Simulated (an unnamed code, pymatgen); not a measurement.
# Powder indexing, worked

Radiation: X-rays of λ = 0.2014 Å. One phase. It contains Rb, Sc and P.

Calculated pattern (pymatgen): kinematic powder X-ray diffraction, neutral independent atoms without anomalous dispersion, Lorentz-polarisation factor of an unpolarised beam without monochromator, isotropic B of 0.74 Å² (Rb), 0.84 Å² (Sc) and 1.26 Å² (P). Listed are lines of intensity 0.5 or more between 1° and 8°.

| 2θ (°) | I |
| --- | --- |
| 1.653 | 11.5 |
| 2.635 | 25.7 |
| 3.306 | 27.3 |
| 3.523 | 100.0 |
| 3.539 | 7.6 |
| 3.906 | 74.5 |
| 4.831 | 6.9 |
| 4.843 | 2.2 |
| 4.959 | 1.5 |
| 5.005 | 48.0 |
| 5.272 | 1.3 |
| 5.657 | 8.0 |
| 6.000 | 21.0 |
| 6.094 | 52.3 |
| 6.122 | 40.3 |
| 6.305 | 2.7 |
| 6.614 | 4.2 |
| 6.959 | 4.9 |
| 7.048 | 2.1 |
| 7.081 | 16.1 |
| 7.557 | 1.7 |
| 7.816 | 8.9 |
| 7.852 | 9.0 |
| 7.911 | 8.8 |
| 7.918 | 1.6 |

Find the lattice, the cell and the symmetry.

The lines index on tetragonal axes, where 1/d² = (h² + k²)/a² + l²/c². Least squares over the listed lines gives 1/a² = 0.047010 and 1/c² = 0.005127 Å⁻².

| 2θ (°) | 1/d² obs | hkl | 1/d² calc |
| --- | --- | --- | --- |
| 1.653 | 0.02052 | 002 | 0.02051 |
| 2.635 | 0.05213 | 101 | 0.05214 |
| 3.306 | 0.08206 | 004 | 0.08204 |
| 3.523 | 0.09318 | 103 | 0.09316 |
| 3.539 | 0.09403 | 110 | 0.09402 |
| 3.906 | 0.11453 | 112 | 0.11453 |
| 4.831 | 0.17517 | 105 | 0.17519 |
| 4.843 | 0.17604 | 114 | 0.17606 |
| 4.959 | 0.18457 | 006 | 0.18458 |
| 5.005 | 0.18800 | 200 | 0.18804 |
| 5.272 | 0.20858 | 202 | 0.20855 |
| 5.657 | 0.24013 | 211 | 0.24018 |
| 6.000 | 0.27011 | 204 | 0.27007 |
| 6.094 | 0.27863 | 116 | 0.27860 |
| 6.122 | 0.28120 | 213 | 0.28119 |
| 6.305 | 0.29824 | 107 | 0.29825 |
| 6.614 | 0.32816 | 008 | 0.32815 |
| 6.959 | 0.36324 | 215 | 0.36323 |

(The table shows the first 18 lines; the rest index alike.) Cell: a = 4.612 Å, c = 13.966 Å; volume 297.1 Å³.

All indices obey h+k+l=2n, so the lattice is body-centred (I). The space group sets no further condition on zones or rows. Absences alone leave I4, I-4, I4/m, I422, I4mm, I-4m2, I-42m and I4/mmm; intensities must choose among them.

The lines alone don't give the cell's content. In the model, 2 formula units of RbSc2P2 fill the cell, 29.7 Å³ a site, density 2.65 g/cm³.

The pattern was computed from this structure, RbSc₂P₂, I4/mmm (no. 139):

| site | atom | x | y | z |
| --- | --- | --- | --- | --- |
| 2a | Rb | 0 | 0 | 0 |
| 4d | Sc | 1/2 | 0 | 1/4 |
| 4e | P | 1/2 | 1/2 | 0.1651 |

A made-up structure: cell and coordinates come from a PBE relaxation of a made-up starting structure.

Measured cost of the runs behind these results (RbSc2P2), all on 4 threads of Arm Neoverse V1, shared host:

| program | run | level | atoms | k-mesh | cutoff | wall time |
| --- | --- | --- | --- | --- | --- | --- |
| pymatgen | X-ray powder pattern | – | – | – | – | 1.4 s |
| unnamed code | cell relaxation | PBE | 5 | 9×9×9 | 420 eV | 35 s |

[A formula made up here can match a known compound.]
